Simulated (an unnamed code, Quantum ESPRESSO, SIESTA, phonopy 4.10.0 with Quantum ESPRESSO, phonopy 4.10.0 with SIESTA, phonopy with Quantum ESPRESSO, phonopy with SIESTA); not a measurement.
## BaHF (P3m1): what a setting does to phonons from forces

Aim: how the phonons of BaHF (P3m1) from displaced cells move with one setting.

Calculated with Quantum ESPRESSO 7.5; DFT PBE, plane waves, GBRV ultrasoft pseudopotentials (first level).

The structure was built from a prototype and need not be the compound's stable phase.

**1. The starting structure**

Symmetry: P3m1, No. 156, trigonal system. The conventional cell has a = 3.840 Å, b = 3.840 Å, c = 6.143 Å, α = 90.00°, β = 90.00°, γ = 120.00°. Nearest to Ba lie 3 F at 2.70 Å and 3 H at 2.70 Å. F has 3 Ba at 2.70 Å nearest. H has 3 Ba at 2.70 Å nearest. Farther neighbours and most contacts between anions are not listed.

**2. A first look**

A cheap run with smearing and empty bands tells whether the crystal has a gap, which sets the smearing width and the k meshes later on.

This step: DFT PBE, scalar-relativistic, plane waves, PAW; PAW set soft_1 (unnamed code).

input.yaml reads:

```yaml
crystal:
  lattice:
    - [3.83955228, 0.0, 0.0]
    - [-1.91977614, 3.32514981, 0.0]
    - [0.0, 0.0, 6.14328365]
  atoms:
    - { symbol: Ba, position: [0.0, 0.0, 0.0] }
    - { symbol: F, position: [0.33333333, 0.66666667, 0.25] }
    - { symbol: H, position: [0.66666667, 0.33333333, 0.75] }
kpoints:
  mp_grid: { grid: [6, 6, 4] }
hamiltonian:
  xc: pbe
  pseudopotentials: { kind: paw, paw: { folder: soft_1 } }
scf:
  occupations: { method: gaussian, width: 0.1 }
output:
  forces: true
  stress: true
  eigenvalues: true
```

Launch:

```bash
> dft run input.yaml --threads 4 --pin off --max-ram 9216MiB --backend cpu --events-out ev --progress --plain --runs-dir out
```

Numbers of over 12 decimals in the logs are rounded to 6 here.

Log:

```text
Engine: dft, aarch64-unknown-linux-gnu
Pseudopotentials: kind: paw
Pseudopotential: Ba, paw, valence charge 10, recommended cutoff 420 eV (normal), soft_1/Ba.paw
Pseudopotential: F, paw, valence charge 7, recommended cutoff 420 eV (normal), soft_1/F.paw
Pseudopotential: H, paw, valence charge 1, recommended cutoff 420 eV (normal), soft_1/H.paw
Functional definition: PBE
  parameter kappa = 0.804
  parameter beta = 0.066725
  exchange = pbe_x(kappa = kappa, mu = beta*pi^2/3)
  correlation = pbe_c(beta = beta)
Crystal: 3 atoms, lattice volume = 78.432 Å³
Basis set: ecut = 420 eV, 1545 PW (Γ), exchange–correlation on 54×54×90 points (8 copies of the dense FFT grid, shifted against one another)
Bands: 13, of which v1, the nominal top of the filled ones, is band 9 counted from 1 (8 counted from 0)
Symmetry: 6 space group operations
Space group: P3m1 (ITA 156), of the structure as read, at distance tolerance 4.3e-5 Å
[...]
E_ewald      = -783.654345
  E_smearing   = -0.000000  (= −TS)
  E_closure    = -0.000000  (closes the sum)
  Σ components = -6776.371846   (vs F -6776.371846, Δ=0.00e0)
--- Forces (eV/Å), atoms counted from 1 ---
  atom   1  Ba    -0.00000000     0.00000000     0.51338602
  atom   2  F      0.00000000     0.00000000    -1.39907057
  atom   3  H     -0.00000000     0.00000000     0.88566080
  max |Σ_I F_I| component: 2.38e-5 eV/Å
--- Stress (GPa, compression-positive) ---
        3.803128       0.000000      -0.000000
        0.000000       3.803128      -0.000000
       -0.000000      -0.000000      -7.330619
  P = ⅓ Tr σ = 0.0919 GPa (0.919 kbar)
--- Band table (eV; the first three rows and the last of 24) ---
  k-point 0: bands = [... 5 lower, -0.7771, -0.5995, -0.5995, 1.4205, 5.6855, 7.2018, 7.2018, 8.2296]
  k-point 1: bands = [... 5 lower, -0.8160, -0.5995, -0.5995, 1.5584, 5.5749, 7.1984, 7.1984, 8.1472]
  k-point 2: bands = [... 5 lower, -0.8521, -0.5995, -0.5995, 1.7019, 5.4488, 7.1950, 7.1950, 8.0813]
  k-point 23: bands = [... 5 lower, -0.7918, -0.4845, -0.4634, 2.2653, 6.2267, 6.9170, 8.6508, 8.8260]
[key lines of the parts left out:]
SCF converged after 11 iterations
Free energy (F): -6776.371846 eV
Fermi energy:    3.606559 eV
```

Elapsed: 1.5 s, on 4 threads of Arm Neoverse V1, shared host; peak memory 0.4 GiB.

Worked out from the results:

```
pressure          : 0.09188 GPa
gap on the k-mesh : 2.684 eV
volume per atom   : 26.14 Å³
```

A gap of 2.7 eV opens on this mesh, so the crystal is taken as an insulator; the start stands at 0.092 GPa.

**3. Relaxing the cell, Quantum ESPRESSO PBE**

A level has its own equilibrium cell, which is sought here; levels that aren't relaxed below take the first one's cell. Plane waves with GBRV ultrasoft potentials: the basis doesn't move with the atoms and converges with the cutoff.

This step: DFT PBE, plane waves, GBRV ultrasoft pseudopotentials (Quantum ESPRESSO 7.5).

relax.py reads:

```python
import os
import numpy as np
from ase.io import read, write
from ase.calculators.espresso import Espresso, EspressoProfile
from ase.constraints import FixSymmetry
from ase.optimize import BFGS
from ase.filters import FrechetCellFilter

def calculator(label):
    return Espresso(profile=EspressoProfile(command='mpirun -n 4 pw.x -nk 4', pseudo_dir=os.path.abspath('pseudo')), directory=label,
                    pseudopotentials={'Ba': 'Ba.upf', 'F': 'F.upf', 'H': 'H.upf'}, kpts=(6, 6, 4),
                    input_data=dict(ecutwfc=61.0, ecutrho=366.0, occupations='smearing', smearing='gaussian', degauss=0.002, conv_thr=1e-10,
                                    mixing_beta=0.7, electron_maxstep=200, tprnfor=True, tstress=True))

atoms = read('POSCAR')
atoms.set_constraint(FixSymmetry(atoms, symprec=1e-3))
atoms.calc = calculator('relax')
opt = BFGS(FrechetCellFilter(atoms), trajectory='relax.traj')
if not opt.run(fmax=0.002, steps=80):
    raise RuntimeError('relaxation not converged')
print('cell', atoms.cell.cellpar().round(4), 'volume per atom', round(atoms.get_volume() / len(atoms), 4))
```

POSCAR reads:

```
Ba F  H 
 1.0000000000000000
     3.8395522799999999    0.0000000000000000    0.0000000000000000
    -1.9197761400000000    3.3251498100000001    0.0000000000000000
     0.0000000000000000    0.0000000000000000    6.1432836499999999
 Ba  F   H  
   1   1   1
Direct
  0.0000000000000000  0.0000000000000000  0.0000000000000000
  0.3333333300000000  0.6666666700000001  0.2500000000000000
  0.6666666699999999  0.3333333300000000  0.7499999999999999
```

Launch:

```bash
> python relax.py
```

Log:

```text
[banners, grids, parts of the stress and lines that vanish by symmetry left out]
[clock times left out]
Step          Energy          fmax
BFGS:    0    -1636.554539        1.336952
BFGS:    1    -1636.624002        1.227712
BFGS:    2    -1637.120561        0.642572
BFGS:    3    -1637.300146        0.486946
[...]
BFGS:   15    -1637.366990        0.002027
BFGS:   16    -1637.366992        0.001873
cell [  4.2777   4.2777   5.2906  90.      90.     120.    ] volume per atom 27.9473
```

The steps of the relaxation:

| step | energy less that of the first step (eV) | largest force (eV/Å) | volume (Å³) |
| --- | --- | --- | --- |
| 1 | 0.0000 | 1.3370 | 78.43 |
| 2 | -0.0695 | 1.2345 | 78.50 |
| 3 | -0.5660 | 0.4173 | 79.71 |
| 4 | -0.7456 | 0.1974 | 81.24 |
| 5 | -0.7989 | 0.1748 | 82.71 |
| 6 | -0.8037 | 0.1585 | 83.31 |
| 7 | -0.8051 | 0.1470 | 83.55 |
| 8 | -0.8091 | 0.0936 | 84.30 |
| 9 | -0.8107 | 0.0607 | 84.63 |
| 10 | -0.8111 | 0.0506 | 84.61 |
| 11 | -0.8112 | 0.0486 | 84.53 |
| 12 | -0.8115 | 0.0436 | 84.33 |
| 13 | -0.8118 | 0.0323 | 84.07 |
| 14 | -0.8122 | 0.0132 | 83.82 |
| 15 | -0.8124 | 0.0010 | 83.77 |
| 16 | -0.8125 | 0.0022 | 83.82 |
| 17 | -0.8125 | 0.0017 | 83.84 |

| cell as run | before | after | change |
| --- | --- | --- | --- |
| a (Å) | 3.840 | 4.278 | +11.4 % |
| b (Å) | 3.840 | 4.278 | +11.4 % |
| c (Å) | 6.143 | 5.291 | -13.9 % |
| volume (Å³/atom) | 26.14 | 27.95 | +6.9 % |

The atoms that moved most (Å, as changes of fractional coordinates times the final cell):

| atom | dx | dy | dz | length |
| --- | --- | --- | --- | --- |
| F2 | 0.000 | 0.000 | -0.396 | 0.396 |
| H3 | 0.000 | 0.000 | 0.314 | 0.314 |
| Ba1 | 0.000 | 0.000 | 0.082 | 0.082 |

The relaxed structure:

```
Ba F H
1.0
     4.27772    0.00000    0.00000
    -2.13886    3.70461    0.00000
     0.00000    0.00000    5.29061
Ba F H
1 1 1
Direct
  0.00000 0.00000 0.01554
  0.33333 0.66667 0.17515
  0.66667 0.33333 0.80930
```

Numbers from this step:

| Quantity | Value |
| --- | --- |
| volume per atom | 27.95 Å³ |

The cutoff is raised for this step, since the stress converges more slowly than the forces and a low one would shrink the cell.

**4. Forces on displaced atoms, Quantum ESPRESSO PBE (own cell)**

At the zone centre all cells move alike, so single atoms of the unit cell are moved, by 0.02 Å along the few directions that symmetry leaves unlike. A plane-wave run of another program serves as the yardstick of the series.

forces.py reads:

```python
import os
import numpy as np
from ase.io import read, write
from ase.calculators.espresso import Espresso, EspressoProfile
from glob import glob

def calculator(label):
    return Espresso(profile=EspressoProfile(command='mpirun -n 4 pw.x -nk 4', pseudo_dir=os.path.abspath('pseudo')), directory=label,
                    pseudopotentials={'Ba': 'Ba.upf', 'F': 'F.upf', 'H': 'H.upf'}, kpts=(6, 6, 4),
                    input_data=dict(ecutwfc=45.0, ecutrho=270.0, occupations='smearing', smearing='gaussian', degauss=0.002, conv_thr=1e-10,
                                    mixing_beta=0.7, electron_maxstep=200, tprnfor=True, tstress=False))

forces = []
for name in sorted(glob('POSCAR-*')):
    atoms = read(name, format='vasp')
    atoms.calc = calculator(name.replace('POSCAR', 'disp'))
    forces.append(atoms.get_forces())
    print(name, 'energy', round(atoms.get_potential_energy(), 6), 'eV  largest force', round(float(abs(forces[-1]).max()), 5), 'eV/A', flush=True)
np.save('forces.npy', np.array(forces))
```

POSCAR reads:

```
Ba F  H 
 1.0000000000000000
     4.2777175931781448    0.0000000000000000    0.0000000000000000
    -2.1388587965890724    3.7046121059078998    0.0000000000000000
     0.0000000000000000    0.0000000000000000    5.2906139999999997
 Ba  F   H  
   1   1   1
Direct
  0.0000000000000000  0.0000000000000000  0.0155411000000000
  0.3333333333333334  0.6666666666666667  0.1751548000000000
  0.6666666666666667  0.3333333333333334  0.8093041000000000
```

displace.py reads:

```python
import phonopy
from phonopy.interface.calculator import read_crystal_structure, write_supercells_with_displacements

cell, info = read_crystal_structure('POSCAR', interface_mode='vasp')
ph = phonopy.Phonopy(cell, supercell_matrix=[1, 1, 1], primitive_matrix='P')
ph.generate_displacements(distance=0.02)
write_supercells_with_displacements('vasp', ph.supercell, ph.supercells_with_displacements)
ph.save('phonopy_disp.yaml')
print(len(ph.supercells_with_displacements), 'displaced supercells of', len(ph.supercell), 'atoms')
```

Launch:

```bash
> python displace.py
> python forces.py
```

Log:

```text
POSCAR-001 energy -1637.363618 eV  largest force 0.03973 eV/A
POSCAR-002 energy -1637.36361 eV  largest force 0.03841 eV/A
POSCAR-003 energy -1637.363648 eV  largest force 0.03472 eV/A
POSCAR-004 energy -1637.363606 eV  largest force 0.03707 eV/A
POSCAR-005 energy -1637.36377 eV  largest force 0.02122 eV/A
POSCAR-006 energy -1637.363825 eV  largest force 0.02021 eV/A
```

The largest force components lie between 0.020 and 0.040 eV/Å. The forces are taken at 45 Ry, well under the cutoff of the relaxation, so they carry a larger basis error.

**5. Force constants by phonopy, Quantum ESPRESSO PBE (own cell)**

Forces over shifts give the constants, symmetry fills in the rest, and the drift of the forces is removed so that the acoustic modes vanish at Γ.

phonons.py reads:

```python
import numpy as np
import phonopy

ph = phonopy.load('phonopy_disp.yaml', produce_fc=False, is_nac=False)
f = np.load('forces.npy')
ph.forces = f - f.mean(axis=1, keepdims=True)
ph.produce_force_constants()
ph.symmetrize_force_constants()
ph.run_qpoints([[0, 0, 0]])
print('THz', np.round(ph.qpoints.frequencies[0], 3))
ph.set_irreps([0, 0, 0], degeneracy_tolerance=0.05)
ph.show_irreps()
```

Launch:

```bash
> python phonons.py
```

Log:

```text
THz [-0.     0.     0.     4.646  6.103  6.103 17.143 20.112 20.112]

-------------------------------
  Irreducible representations
-------------------------------
q-point: [0. 0. 0.]
Point group: 3m
Point group at q-point: 3m

Original rotation matrices:

     1         2         3         4         5         6
 --------  --------  --------  --------  --------  --------
  1  0  0   0 -1  0  -1  1  0   0 -1  0  -1  1  0   1  0  0
  0  1  0   1 -1  0  -1  0  0  -1  0  0   0  1  0   1 -1  0
  0  0  1   0  0  1   0  0  1   0  0  1   0  0  1   0  0  1

Transformation matrix:

 1.000  0.000  0.000
 0.000  1.000  0.000
 0.000  0.000  1.000

Rotation matrices after transformation matrix:

     E        C3        C3        sgv       sgv       sgv
 --------  --------  --------  --------  --------  --------
  1  0  0   0 -1  0  -1  1  0   0 -1  0  -1  1  0   1  0  0
  0  1  0   1 -1  0  -1  0  0  -1  0  0   0  1  0   1 -1  0
  0  0  1   0  0  1   0  0  1   0  0  1   0  0  1   0  0  1

Character table:

  1 (  -0.000): Not found. Try adjusting tolerance value in IRREPS.
    ( 3,   0.0) ( 0,   0.0) ( 0,   0.0) ( 1,   0.0) ( 1,   0.0) ( 1,   0.0)

  4 (   4.646): A1
    ( 1,   0.0) ( 1,   0.0) ( 1,   0.0) ( 1,   0.0) ( 1,   0.0) ( 1,   0.0)

  5 (   6.103): E
    ( 2,   0.0) ( 1, 180.0) ( 1, 180.0) ( 0,   0.0) ( 0,   0.0) ( 0,   0.0)

  7 (  17.143): A1
    ( 1,   0.0) ( 1,   0.0) ( 1,   0.0) ( 1,   0.0) ( 1,   0.0) ( 1,   0.0)

  8 (  20.112): E
    ( 2,   0.0) ( 1, 180.0) ( 1, 180.0) ( 0,   0.0) ( 0,   0.0) ( 0,   0.0)
```

Worked out from the results:

| Quantity | Value |
| --- | --- |
| highest optical zone-centre mode (no LO-TO term) | 670.9 cm⁻¹ |
| lowest optical zone-centre mode | 155.0 cm⁻¹ |

No LO-TO term; unit eigenvectors of the mass-weighted matrix. The modes at Γ (shares of kinetic energy by element, %):

| mode | frequency (cm⁻¹) | Ba % | F % | H % |
| --- | --- | --- | --- | --- |
| 1 | 0.0 | 87 | 12 | 1 |
| 2 | 0.0 | 87 | 12 | 1 |
| 3 | 0.0 | 87 | 12 | 1 |
| 4 | 155.0 | 13 | 86 | 1 |
| 5 | 203.6 | 13 | 87 | 1 |
| 6 | 203.6 | 13 | 87 | 1 |
| 7 | 571.8 | 0 | 2 | 98 |
| 8 | 670.9 | 0 | 1 | 99 |
| 9 | 670.9 | 0 | 1 | 99 |

Displacements in mode 4 (155.0 cm⁻¹), the largest set to 1:
```
Ba1  0.00  0.00 -0.14
F2   0.00  0.00  1.00
H3   0.00  0.00  0.49
```

Displacements in mode 8 (670.9 cm⁻¹), the largest set to 1:
```
Ba1  0.00  0.00  0.00
F2  -0.02  0.00  0.00
H3   1.00  0.00  0.00
```

The lowest optical mode at Γ lies at 155 cm⁻¹.

**6. Displaced cells, shift 0.02 Å**

A small shift can drown in the noise of the forces and a large one picks up anharmonic terms, so the shift is scanned. Strictly confined atomic orbitals (SZP) keep the basis small; forces then carry an error of the basis and a ripple from the real-space grid.

This step: DFT PBE, numerical atomic orbitals (SZP), PseudoDojo norm-conserving pseudopotentials converted to PSML (SIESTA 5.4.2).

forces.py reads:

```python
import os
import numpy as np
from ase.io import read, write
from ase.units import Rydberg
from ase.calculators.siesta import Siesta
from ase.calculators.siesta.parameters import Species
from glob import glob

def calculator(label):
    return Siesta(label='siesta', directory=label, command='mpirun -n 4 siesta < PREFIX.fdf > PREFIX.out', xc='PBE', basis_set='SZP',
                  energy_shift=0.002 * Rydberg, mesh_cutoff=800 * Rydberg, spin='non-polarized', pseudo_path=os.path.abspath('pseudo'), symlink_pseudos=True,
                  species=[Species(symbol=e, basis_set='SZP', pseudopotential=e + '.psml') for e in ['Ba', 'F', 'H']],
                  fdf_arguments={'kgrid.MonkhorstPack': ['6 0 0 0.0', '0 6 0 0.0', '0 0 4 0.0'], 'SCF.DM.Tolerance': 1e-6, 'MaxSCFIterations': 200, 'SCF.MustConverge': True,
                                 'ElectronicTemperature': '0.01 eV', 'SCF.Mixer.Weight': 0.2, 'SCF.Mixer.History': 8, 'Diag.ParallelOverK': True,
                                 'Grid.CellSampling': ['0.5 0.5 0.0', '0.5 0.0 0.5', '0.0 0.5 0.5']})

forces = []
for name in sorted(glob('POSCAR-*')):
    atoms = read(name, format='vasp')
    atoms.calc = calculator(name.replace('POSCAR', 'disp'))
    forces.append(atoms.get_forces())
    print(name, 'energy', round(atoms.get_potential_energy(), 6), 'eV  largest force', round(float(abs(forces[-1]).max()), 5), 'eV/A', flush=True)
np.save('forces.npy', np.array(forces))
```

POSCAR is that of step 4.

displace.py is that of step 4.

Launch:

```bash
> python displace.py
> python forces.py
```

Log:

```text
POSCAR-001 energy -1451.663467 eV  largest force 0.61968 eV/A
POSCAR-002 energy -1451.674436 eV  largest force 0.57522 eV/A
POSCAR-003 energy -1451.678415 eV  largest force 0.56729 eV/A
POSCAR-004 energy -1451.659832 eV  largest force 0.62756 eV/A
POSCAR-005 energy -1451.665642 eV  largest force 0.60453 eV/A
POSCAR-006 energy -1451.673255 eV  largest force 0.58874 eV/A
```

The largest force components lie between 0.57 and 0.63 eV/Å.

**7. Force constants by phonopy, shift 0.02 Å**

phonons.py is that of step 5.

Launch:

```bash
> python phonons.py
```

Log:

```text
THz [-0.    -0.     0.     5.057  9.096  9.096 18.506 24.232 24.232]

-------------------------------
  Irreducible representations
-------------------------------
q-point: [0. 0. 0.]
Point group: 3m
Point group at q-point: 3m

Original rotation matrices:

     1         2         3         4         5         6
 --------  --------  --------  --------  --------  --------
  1  0  0   0 -1  0  -1  1  0   0 -1  0  -1  1  0   1  0  0
  0  1  0   1 -1  0  -1  0  0  -1  0  0   0  1  0   1 -1  0
  0  0  1   0  0  1   0  0  1   0  0  1   0  0  1   0  0  1

Transformation matrix:

 1.000  0.000  0.000
 0.000  1.000  0.000
 0.000  0.000  1.000

Rotation matrices after transformation matrix:

     E        C3        C3        sgv       sgv       sgv
 --------  --------  --------  --------  --------  --------
  1  0  0   0 -1  0  -1  1  0   0 -1  0  -1  1  0   1  0  0
  0  1  0   1 -1  0  -1  0  0  -1  0  0   0  1  0   1 -1  0
  0  0  1   0  0  1   0  0  1   0  0  1   0  0  1   0  0  1

Character table:

  1 (   0.000): Not found. Try adjusting tolerance value in IRREPS.
    ( 3,   0.0) ( 0,   0.0) ( 0,   0.0) ( 1,   0.0) ( 1,   0.0) ( 1,   0.0)

  4 (   5.057): A1
    ( 1,   0.0) ( 1,   0.0) ( 1,   0.0) ( 1,   0.0) ( 1,   0.0) ( 1,   0.0)

  5 (   9.096): E
    ( 2,   0.0) ( 1, 180.0) ( 1, 180.0) ( 0,   0.0) ( 0,   0.0) ( 0,   0.0)

  7 (  18.506): A1
    ( 1,   0.0) ( 1,   0.0) ( 1,   0.0) ( 1,   0.0) ( 1,   0.0) ( 1,   0.0)

  8 (  24.232): E
    ( 2,   0.0) ( 1, 180.0) ( 1, 180.0) ( 0,   0.0) ( 0,   0.0) ( 0,   0.0)
```

The highest optical mode goes from 671 cm⁻¹ in the first run to 808 cm⁻¹ in the same cell.

**8. Side by side: Quantum ESPRESSO PBE GBRV ultrasoft 45 (own cell) and SIESTA PBE SZP, shift 0.02 A**

Modes are matched by rank at each shared wavevector, so modes of unlike symmetry can be paired where their order differs.

Numbers from this step:

```
root-mean-square difference : 99.98 cm⁻¹
largest difference          : 137.5 cm⁻¹
```

Mode numbers are those of the first run; the acoustic modes at Γ are left out. Frequencies side by side, by row:

| q (reciprocal lattice) | mode | Quantum ESPRESSO PBE GBRV ultrasoft 45 (own cell) (cm⁻¹) | SIESTA PBE SZP, shift 0.02 A (cm⁻¹) |
| --- | --- | --- | --- |
| 0 0 0 | 4 | 155 | 168.7 |
| 0 0 0 | 5 | 203.6 | 303.4 |
| 0 0 0 | 6 | 203.6 | 303.4 |
| 0 0 0 | 7 | 571.8 | 617.3 |
| 0 0 0 | 8 | 670.9 | 808.3 |
| 0 0 0 | 9 | 670.9 | 808.3 |

The largest difference on the solved modes is 137.5 cm⁻¹, 20 % of the first level's highest frequency, between 671 and 808 cm⁻¹ as paired by rank.

**9. Displaced cells, shift 0.001 Å**

forces.py is that of step 6.

POSCAR is that of step 6.

Changes to displace.py since step 6:

```diff
@@ -5,3 +5,3 @@
 ph = phonopy.Phonopy(cell, supercell_matrix=[1, 1, 1], primitive_matrix='P')
-ph.generate_displacements(distance=0.02)
+ph.generate_displacements(distance=0.001)
 write_supercells_with_displacements('vasp', ph.supercell, ph.supercells_with_displacements)
```

Launch:

```bash
> python displace.py
> python forces.py
```

Log:

```text
POSCAR-001 energy -1451.669531 eV  largest force 0.5978 eV/A
POSCAR-002 energy -1451.670079 eV  largest force 0.5956 eV/A
POSCAR-003 energy -1451.670269 eV  largest force 0.5952 eV/A
POSCAR-004 energy -1451.669341 eV  largest force 0.59817 eV/A
POSCAR-005 energy -1451.669616 eV  largest force 0.59709 eV/A
POSCAR-006 energy -1451.669996 eV  largest force 0.5963 eV/A
```

The largest force component is 0.60 eV/Å.

[end of part 1 of 3]

[Host names and launcher messages were left out of these logs when they were recorded.]

[Logs are printed without paths, hosts, clocks, repeated set-up lines and the standing remarks that a program may print on its own settings, such as how far it seeks lower states.]

[Hosts, paths, dates, database ids (printed as entryN), source tags and the programs' standing remarks are cut or masked in the printed files.]
